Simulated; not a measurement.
Consider MnBr2 (1T sheet).

The cell holds 3 atoms: 1 Mn and 2 Br. Its edges and angles: a = 3.477 Å, b = 3.477 Å, c = 30.018 Å, α = 90.0°, β = 90.0°, γ = 120.0°. Vacuum lies along c.

```
Mn Br
1.0
     0.00000    2.45830    2.45830
     2.45830   -2.45830    0.00000
    17.33065   17.33065  -17.33065
Mn Br
1 2
Direct
  0.00000 0.00000 0.31829
  0.33333 0.66667 0.36259
  0.66667 0.33333 0.27400
```

The structure was relaxed with LDA. The structure was generated from a model, not taken from a measurement. The runs that relaxed it are not among those shown. The program's search for lower electronic states was switched off, so nothing shows that the state found is the lowest. PAW set soft_2, made with PBE.

A constrained-RPA run (non-magnetic LDA; Mn t2g, bands v3 to v1, 6×6×1 mesh, medium accuracy) builds 3 functions on bands 1.1 eV wide, with 5.0 electrons in the window. The bare on-site interaction is 17.0 eV and the bare J 0.59 eV.

Q: Estimate U, U′ and J.

On the Mn t2g shell, U = 2.71 eV (16 % of the bare value), U′ = 1.88 eV, J = 0.39 eV.

The parent state is non-magnetic and the interaction static (zero frequency); U depends on the window and the orbitals, so it belongs to this model alone. A model of the t2g bands alone assumes low spin; where the ion is high-spin, as for many Cr, Mn, Fe and Co compounds, the eg bands are needed too.

The run (SCF and constrained RPA, LDA, MnBr2, 3 atoms, k-mesh 12×12×1, cutoff 420 eV, screening k-mesh 6×6×1) took 99 s on 4 threads of Arm Neoverse V2, shared host.

[Paths, hosts, dates, memory and timing lines, banners, echoed tables and standing remarks are left out of the program output.]

[Logs are printed without paths, hosts, clocks, repeated set-up lines and the standing remarks that a program may print on its own settings, such as how far it seeks lower states.]

[Runs of the session that timed out or met a known fault of the program may be left out.]

[Hosts, paths, dates, database ids (printed as entryN), source tags and the programs' standing remarks are cut or masked in the printed files.]
